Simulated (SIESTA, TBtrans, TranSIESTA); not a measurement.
**Transport through 11 atomic layers of AlAs(001), As-terminated, between Pt(100) leads (relaxed at zero bias, lead layers held)**

Which level of theory is enough for the transmission of 11 atomic layers of AlAs(001), As-terminated, between Pt(100) leads (relaxed at zero bias, lead layers held)? The current runs along the third cell vector; the first and last atoms are layers of the leads.

Program: SIESTA 5.4.2, TranSIESTA 5.4.2 and TBtrans 5.4.2. Level of theory: PBE, numerical atomic orbitals (DZP), PseudoDojo norm-conserving files converted to PSML; other levels are named step by step, in the first sound run; inputs show where later runs differ. Results are calculated unless marked as measured.

## 1. The structure

The cell holds 37 atoms: 26 Pt, 6 As and 5 Al. Its edges and angles: a = 3.970 Å, b = 3.970 Å, c = 41.856 Å, α = 90.0°, β = 90.0°, γ = 90.0°. Regions: left electrode layer, 8 atoms (8 Pt); scattering region, 21 atoms (10 Pt, 6 As and 5 Al); right electrode layer, 8 atoms (8 Pt). The structure's axis is c.

## 2. Relaxation with the leads held

The cell was put together by a script, and a conductance hangs on how the channel binds, so the channel relaxes first, in a cell of fixed length. The input lists the atoms that are held; the electrode layers are among them, since they must match the electrode run.

File RELAX.fdf:

```
SystemLabel RELAX
NumberOfAtoms 37
NumberOfSpecies 3
%block ChemicalSpeciesLabel
  1 78 Pt
  2 33 As
  3 13 Al
%endblock ChemicalSpeciesLabel
LatticeConstant 1.0 Ang
%block LatticeVectors
  3.970000 0.000000 0.000000
  0.000000 3.970000 0.000000
  0.000000 0.000000 41.855646
%endblock LatticeVectors
AtomicCoordinatesFormat Ang
%block AtomicCoordinatesAndAtomicSpecies
  0.000000 0.000000 0.992500 1
  1.985000 1.985000 0.992500 1
  1.985000 0.000000 2.977500 1
  0.000000 1.985000 2.977500 1
  0.000000 0.000000 4.962500 1
  1.985000 1.985000 4.962500 1
  1.985000 0.000000 6.947500 1
  0.000000 1.985000 6.947500 1
  0.000000 0.000000 8.932500 1
  1.985000 1.985000 8.932500 1
  1.985000 0.000000 10.917500 1
  0.000000 1.985000 10.917500 1
  0.000000 0.000000 12.642804 2
  1.985000 0.000000 14.101308 3
  1.985000 1.985000 15.559812 2
  0.000000 1.985000 17.018316 3
  0.000000 0.000000 18.476819 2
  1.985000 0.000000 19.935323 3
  1.985000 1.985000 21.393827 2
  0.000000 1.985000 22.852330 3
  0.000000 0.000000 24.310834 2
  1.985000 0.000000 25.769338 3
  1.985000 1.985000 27.227842 2
  1.985000 0.000000 28.953146 1
  0.000000 1.985000 28.953146 1
  0.000000 0.000000 30.938146 1
  1.985000 1.985000 30.938146 1
  1.985000 0.000000 32.923146 1
  0.000000 1.985000 32.923146 1
  0.000000 0.000000 34.908146 1
  1.985000 1.985000 34.908146 1
  1.985000 0.000000 36.893146 1
  0.000000 1.985000 36.893146 1
  0.000000 0.000000 38.878146 1
  1.985000 1.985000 38.878146 1
  1.985000 0.000000 40.863146 1
  0.000000 1.985000 40.863146 1
%endblock AtomicCoordinatesAndAtomicSpecies
XC.Functional GGA
XC.Authors PBE
PAO.BasisSize DZP
PAO.EnergyShift 0.01 Ry
PAO.SplitNorm 0.15
Mesh.Cutoff 250 Ry
ElectronicTemperature 800 K
Spin non-polarized
MaxSCFIterations 70
SCF.MustConverge true
SCF.DM.Tolerance 0.001
SCF.H.Tolerance 0.01 eV
SCF.Mixer.Method Pulay
SCF.Mixer.Weight 0.05
SCF.Mixer.History 10
WriteMullikenPop 1
%block kgrid.MonkhorstPack
  5 0 0 0.0
  0 5 0 0.0
  0 0 1 0.0
%endblock kgrid.MonkhorstPack
Diag.ParallelOverK true
MD.TypeOfRun Broyden
MD.Steps 16
MD.MaxForceTol 0.08 eV/Ang
MD.MaxDispl 0.15 Ang
Geometry.Must.Converge false
WriteForces true
WriteMDXmol true
%block Geometry.Constraints
  atom [1 -- 8]
  atom [30 -- 37]
%endblock Geometry.Constraints
```

Run with:

```
$ OMP_NUM_THREADS=1 mpirun -n 4 siesta RELAX.fdf > relax.out
```

The program printed:

```text
[set-up: chosen lines alone; mixer, timer, moment and ruler lines and repeats of a warning are left out throughout]
                           *  WELCOME TO SIESTA  *
reinit: Reading from file RELAX.fdf
reinit: System Label: RELAX
Semicore shell(s) with  8 electrons included in the valence for Pt
Semicore shell(s) with 10 electrons included in the valence for As
%block PAO.Basis                 # Define Basis set
# WARNING: This information might be incomplete!
Pt                    5                    # Species label, number of l-shells
 n=5   0   1                         # n, l, Nzeta
   2.496
   1.000
 n=6   0   2                         # n, l, Nzeta
   6.393      4.658
   1.000      1.000
 n=5   1   1                         # n, l, Nzeta
   2.949
   1.000
 n=6   1   1                         # n, l, Nzeta
   6.393
   1.000
 n=5   2   2                         # n, l, Nzeta
   4.859      3.270
   1.000      1.000
As                    4                    # Species label, number of l-shells
 n=4   0   2                         # n, l, Nzeta
   4.878      3.442
   1.000      1.000
 n=4   1   2                         # n, l, Nzeta
   6.330      4.543
   1.000      1.000
 n=3   2   1                         # n, l, Nzeta
   2.547
   1.000
 n=4   2   1                         # n, l, Nzeta
   6.330
   1.000
Al                    2                    # Species label, number of l-shells
 n=3   0   2                         # n, l, Nzeta
   6.130      4.449
   1.000      1.000
 n=3   1   2 P   1                   # n, l, Nzeta, Polarization, NzetaPol
   7.969      5.883
   1.000      1.000
%endblock PAO.Basis
siesta: System type = bulk
initatomlists: Number of atoms, orbitals, and projectors:     37   667  1030
redata: Spin configuration                          = none
redata: Mesh Cutoff                                 =   250.0000 Ry
redata: Max. number of SCF Iter                     =       70
Total number of electrons:   573.000000
siesta: k-grid: Number of k-points = 13
  [ 1 -- 8 ]
  [ 30 -- 37 ]
                        Begin Broyden opt. move =      0
Attempting to read DM from file... Failed...
InitMesh: MESH = 40 x 40 x 400 = 640000
InitMesh: Mesh cutoff (required, used) =   250.000   252.414 Ry
[...]
iscf     Eharris(eV)        E_KS(eV)     FreeEng(eV)     dDmax    Ef(eV) dHmax(eV)
   scf:    1   -90715.758377  -103572.329851  -103572.917977  1.006805  0.024555563.948825
   scf:    2   418134.943410    47234.980387    47234.797377 37.639402 -5.549269**********
   scf:    3  -121343.059359  -103935.171836  -103935.508900 37.755553 -1.911663543.938615
   scf:    4  -107998.232165  -108195.947366  -108196.557838  0.778038 -1.987917317.883059
   scf:    5  -110252.968395  -109923.473223  -109924.217658  0.268546 -1.749798 35.737998
   scf:    6  -109369.946961  -109759.990745  -109760.735855  0.180773 -1.728057105.454500
   scf:    7  -109946.561553  -109955.485079  -109956.267199  0.124546 -1.737483 11.344805
   scf:    8  -109967.598027  -109967.166510  -109967.957409  0.136846 -1.818646 10.338090
   scf:    9  -109020.079545  -109648.765338  -109649.442135  0.287748 -2.300743130.244285
   scf:   10  -109947.068432  -109863.989929  -109864.698716  0.288172 -2.688767 62.713232
   scf:   11  -108717.108927  -109634.751268  -109635.396814  0.252202 -2.261261149.018762
   scf:   12  -108005.287111  -109581.139011  -109581.783859  0.369683 -2.450846153.555734
[... 108 or more further cycles, with the geometry moves between them ...]
   scf:    3  -122341.432253  -109905.369996  -109906.131209 49.070350 -2.736142 69.442536
   scf:    4  -110007.132470  -109991.106194  -109991.875346  0.072991 -2.701854 10.663767
   scf:    5  -109989.799619  -109991.230479  -109991.998278  0.020090 -2.703231  9.195430
   scf:    6  -109992.119507  -109991.762357  -109992.531087  0.004402 -2.701257  7.904715
   scf:    7  -109993.120439  -109992.569687  -109993.338471  0.006444 -2.700556  5.018086
   scf:    8  -109992.986571  -109992.802557  -109993.571446  0.002192 -2.696769  3.303323
   scf:    9  -109993.013569  -109992.924903  -109993.693963  0.001636 -2.693548  1.881444
   scf:   10  -109992.991288  -109992.962763  -109993.731967  0.000864 -2.690224  1.168780
   scf:   11  -109992.992995  -109992.983745  -109993.753052  0.001013 -2.687533  0.332032
   scf:   12  -109992.986083  -109992.985519  -109993.754846  0.000303 -2.686485  0.069190
   scf:   13  -109992.985523  -109992.985586  -109993.754910  0.000126 -2.686192  0.025700
   scf:   14  -109992.985619  -109992.985606  -109993.754922  0.000066 -2.686202  0.006318
SCF Convergence by DM+H criterion
max |DM_out - DM_in|         :     0.0000655133
max |H_out - H_in|      (eV) :     0.0063184385
SCF cycle converged after 14 iterations
[...]
siesta: E_KS(eV) =          -109992.9856
[...]
Max    0.042616    constrained
[...]
outcoor: Relaxed atomic coordinates (Ang):
[...]
siesta: Final energy (eV):
siesta:  Band Struct. =  -18150.283146
siesta:       Kinetic =   38924.291289
siesta:       Hartree =  295504.320780
siesta:         Edftu =       0.000000
siesta:       Eso     =       0.000000
siesta:    Ext. field =       0.000000
siesta:         Exch. =  -19597.330928
siesta:         Corr. =   -1237.680817
siesta:     Bulk bias =       0.000000
siesta:   Exch.-corr. =  -20835.011744
siesta:  Ion-electron = -633264.422308
siesta:       Ion-ion =  209677.836377
siesta:       Ekinion =       0.000000
siesta: D3 dispersion =       0.000000
siesta:         Total = -109992.985606
siesta:         Fermi =      -2.686202
[...]
WARNING: BASIS_ENTHALPY and BASIS_HARRIS_ENTHALPY files are deprecated. They will be removed in future releases.
[...]
Job completed
Job completed
```

Elapsed: 13 min, on 4 MPI ranks of Arm Neoverse V2, shared host; peak memory 1.5 GiB.

The steps of the relaxation:

```
step  energy less that of the first step (eV)
   1                                   0.0000
   2                                  -0.0943
   3                                  -0.2153
   4                                  -0.2373
   5                                  -0.2478
   6                                  -0.2495
```

The atoms that moved most (Å):

| atom | dx | dy | dz | length |
| --- | --- | --- | --- | --- |
| Pt12 | 0.000 | 0.000 | 0.121 | 0.121 |
| Pt25 | 0.000 | 0.000 | -0.120 | 0.120 |
| Pt24 | 0.000 | 0.000 | 0.070 | 0.070 |
| Pt11 | 0.000 | 0.000 | -0.066 | 0.066 |
| Pt26 | 0.000 | 0.000 | 0.044 | 0.044 |
| Pt10 | 0.000 | 0.000 | -0.039 | 0.039 |
| Pt9 | 0.000 | 0.000 | 0.032 | 0.032 |
| As23 | 0.000 | 0.000 | 0.029 | 0.029 |

The relaxed structure:

```xyz
37
Lattice="3.9700 0.0000 0.0000 0.0000 3.9700 0.0000 0.0000 0.0000 41.8556" Properties=species:S:1:pos:R:3 pbc="T T T"
Pt    0.0000    0.0000    0.9925
Pt    1.9850    1.9850    0.9925
Pt    1.9850    0.0000    2.9775
Pt    0.0000    1.9850    2.9775
Pt    0.0000    0.0000    4.9625
Pt    1.9850    1.9850    4.9625
Pt    1.9850    0.0000    6.9475
Pt    0.0000    1.9850    6.9475
Pt    0.0000    0.0000    8.9645
Pt    1.9850    1.9850    8.8931
Pt    1.9850    0.0000   10.8520
Pt    0.0000    1.9850   11.0389
As    0.0000    0.0000   12.6154
Al    1.9850    0.0000   14.0925
As    1.9850    1.9850   15.5463
Al    0.0000    1.9850   17.0144
As    0.0000    0.0000   18.4753
Al    1.9850    0.0000   19.9353
As    1.9850    1.9850   21.3953
Al    0.0000    1.9850   22.8563
As    0.0000    0.0000   24.3245
Al    1.9850    0.0000   25.7784
As    1.9850    1.9850   27.2565
Pt    1.9850    0.0000   29.0232
Pt    0.0000    1.9850   28.8330
Pt    0.0000    0.0000   30.9824
Pt    1.9850    1.9850   30.9101
Pt    1.9850    0.0000   32.9149
Pt    0.0000    1.9850   32.9455
Pt    0.0000    0.0000   34.9081
Pt    1.9850    1.9850   34.9081
Pt    1.9850    0.0000   36.8931
Pt    0.0000    1.9850   36.8931
Pt    0.0000    0.0000   38.8781
Pt    1.9850    1.9850   38.8781
Pt    1.9850    0.0000   40.8631
Pt    0.0000    1.9850   40.8631
```

Numbers from this step:

```yaml
free_energy: -109993.7549 eV
fermi_energy: -2.686 eV
orbitals: 667
largest_force_component_on_a_free_atom: 0.04262 eV/Å
geometry_steps: 7
```

The path lists 6 of the run's 7 geometries; the energy of the last one is missing from the table. From the first geometry to the last the energy changes by -0.251 eV.

## 3. The electrode

This step: PBE, numerical atomic orbitals (DZP), PseudoDojo norm-conserving files converted to PSML; periodic bulk run (SIESTA 5.4.2).

System of this step: principal layer of the lead. Symmetry: Fm-3m, No. 225, cubic system. The conventional cell has a = 3.970 Å, b = 3.970 Å, c = 3.970 Å, α = 90.00°, β = 90.00°, γ = 90.00°. Pt has 12 Pt at 2.81 Å nearest.

First the electrode alone: a periodic run of one principal layer, saved for the self-energies. Its Fermi level is the reference for all that follows.

File ELEC.fdf:

```
SystemLabel ELEC
NumberOfAtoms 8
NumberOfSpecies 3
%block ChemicalSpeciesLabel
  1 78 Pt
  2 33 As
  3 13 Al
%endblock ChemicalSpeciesLabel
LatticeConstant 1.0 Ang
%block LatticeVectors
  3.970000 0.000000 0.000000
  0.000000 3.970000 0.000000
  0.000000 0.000000 7.940000
%endblock LatticeVectors
AtomicCoordinatesFormat Ang
%block AtomicCoordinatesAndAtomicSpecies
  0.000000 0.000000 0.992500 1
  1.985000 1.985000 0.992500 1
  1.985000 0.000000 2.977500 1
  0.000000 1.985000 2.977500 1
  0.000000 0.000000 4.962500 1
  1.985000 1.985000 4.962500 1
  1.985000 0.000000 6.947500 1
  0.000000 1.985000 6.947500 1
%endblock AtomicCoordinatesAndAtomicSpecies
XC.Functional GGA
XC.Authors PBE
PAO.BasisSize DZP
PAO.EnergyShift 0.01 Ry
PAO.SplitNorm 0.15
Mesh.Cutoff 300 Ry
ElectronicTemperature 300 K
Spin non-polarized
MaxSCFIterations 200
SCF.MustConverge true
SCF.DM.Tolerance 0.0001
SCF.H.Tolerance 0.001 eV
SCF.Mixer.Method Pulay
SCF.Mixer.Weight 0.05
SCF.Mixer.History 10
WriteMullikenPop 1
%block kgrid.MonkhorstPack
  8 0 0 0.0
  0 8 0 0.0
  0 0 12 0.0
%endblock kgrid.MonkhorstPack
Diag.ParallelOverK true
TS.HS.Save true
TS.DE.Save true
```

Run with:

```
$ OMP_NUM_THREADS=1 mpirun -n 4 siesta ELEC.fdf > dzp.lead.out
```

The program printed:

```text
[set-up: chosen lines alone; mixer, timer, moment and ruler lines and repeats of a warning are left out throughout]
                           *  WELCOME TO SIESTA  *
reinit: Reading from file ELEC.fdf
reinit: System Label: ELEC
Semicore shell(s) with  8 electrons included in the valence for Pt
Semicore shell(s) with 10 electrons included in the valence for As
%block PAO.Basis                 # Define Basis set
# WARNING: This information might be incomplete!
Pt                    5                    # Species label, number of l-shells
 n=5   0   1                         # n, l, Nzeta
   2.496
   1.000
 n=6   0   2                         # n, l, Nzeta
   6.393      4.658
   1.000      1.000
 n=5   1   1                         # n, l, Nzeta
   2.949
   1.000
 n=6   1   1                         # n, l, Nzeta
   6.393
   1.000
 n=5   2   2                         # n, l, Nzeta
   4.859      3.270
   1.000      1.000
As                    4                    # Species label, number of l-shells
 n=4   0   2                         # n, l, Nzeta
   4.878      3.442
   1.000      1.000
 n=4   1   2                         # n, l, Nzeta
   6.330      4.543
   1.000      1.000
 n=3   2   1                         # n, l, Nzeta
   2.547
   1.000
 n=4   2   1                         # n, l, Nzeta
   6.330
   1.000
Al                    2                    # Species label, number of l-shells
 n=3   0   2                         # n, l, Nzeta
   6.130      4.449
   1.000      1.000
 n=3   1   2 P   1                   # n, l, Nzeta, Polarization, NzetaPol
   7.969      5.883
   1.000      1.000
%endblock PAO.Basis
siesta: System type = bulk
initatomlists: Number of atoms, orbitals, and projectors:      8   152   256
redata: Spin configuration                          = none
redata: Mesh Cutoff                                 =   300.0000 Ry
redata: Max. number of SCF Iter                     =      200
Total number of electrons:   144.000000
siesta: k-grid: Number of k-points = 424
Attempting to read DM from file... Failed...
InitMesh: MESH = 48 x 48 x 90 = 207360
InitMesh: Mesh cutoff (required, used) =   300.000   355.096 Ry
[...]
iscf     Eharris(eV)        E_KS(eV)     FreeEng(eV)     dDmax    Ef(eV) dHmax(eV)
   scf:    1   -28371.127373   -28402.120645   -28402.149347  1.024533  0.466691  9.488851
   scf:    2   -28409.007988   -28405.614736   -28405.644278  0.077536  0.211273  8.510720
   scf:    3   -28426.274392   -28419.865586   -28419.902505  0.588561 -2.044163  0.101860
   scf:    4   -28419.871325   -28419.872344   -28419.909075  0.014690 -1.982768  0.155258
   scf:    5   -28419.874592   -28419.873744   -28419.911260  0.011533 -2.054573  0.011317
   scf:    6   -28419.873745   -28419.873745   -28419.911264  0.000118 -2.055221  0.009503
   scf:    7   -28419.873738   -28419.873744   -28419.911273  0.000676 -2.060501  0.000355
mix: Pulay -- inversion failed, > SVD [rank/size] 3 / 6
   scf:    8   -28419.873744   -28419.873744   -28419.911273  0.000019 -2.060435  0.000077
SCF Convergence by DM+H criterion
max |DM_out - DM_in|         :     0.0000192685
max |H_out - H_in|      (eV) :     0.0000774603
SCF cycle converged after 8 iterations
[...]
siesta: E_KS(eV) =           -28419.8737
[...]
Max    0.005025    constrained
[...]
siesta: Final energy (eV):
siesta:  Band Struct. =   -4672.665857
siesta:       Kinetic =    8100.713363
siesta:       Hartree =    4254.473955
siesta:         Edftu =       0.000000
siesta:       Eso     =       0.000000
siesta:    Ext. field =       0.000000
siesta:         Exch. =   -4855.865259
siesta:         Corr. =    -313.940213
siesta:     Bulk bias =       0.000000
siesta:   Exch.-corr. =   -5169.805471
siesta:  Ion-electron =  -17576.542011
siesta:       Ion-ion =  -18028.713579
siesta:       Ekinion =       0.000000
siesta: D3 dispersion =       0.000000
siesta:         Total =  -28419.873744
siesta:         Fermi =      -2.060435
[...]
WARNING: BASIS_ENTHALPY and BASIS_HARRIS_ENTHALPY files are deprecated. They will be removed in future releases.
[...]
Mulliken Atomic Populations:
Atom #   charge [q] valence [e]  Species
     1     0.000000   18.000000  Pt
     2    -0.000000   18.000000  Pt
     3     0.000000   18.000000  Pt
     4    -0.000000   18.000000  Pt
     5     0.000000   18.000000  Pt
     6    -0.000000   18.000000  Pt
     7     0.000000   18.000000  Pt
     8    -0.000000   18.000000  Pt
--------------------
 Total     0.000000
[...]
Job completed
Job completed
```

Wall time 22 s (4 MPI ranks); peak memory 0.83 GiB.

This step gave:

```yaml
free_energy: -28419.9113 eV
fermi_energy: -2.060 eV
orbitals: 152
largest_coupling_past_the_next_principal_layer: 0 eV
```

SIESTA lists orbital radii in bohr. The longest on the lead's atoms, 6.39 bohr, is 3.38 Å, so two such orbitals overlap up to 6.77 Å; the nearest atoms of layers two apart are 10.12 Å apart. The projectors of the pseudopotentials let the Hamiltonian reach a little farther than the overlap.

A principal layer may touch only the next one. The stored Hamiltonian has no element past the next layer.

(Continued in part 2 of 4.)

[Logs are printed without paths, hosts, clocks, repeated set-up lines and the standing remarks that a program may print on its own settings, such as how far it seeks lower states.]

[Hosts, paths, dates, database ids (printed as entryN), source tags and the programs' standing remarks are cut or masked in the printed files.]

[The hand estimate by Mott's formula is printed only where it lies within 25 % of the full integral.]
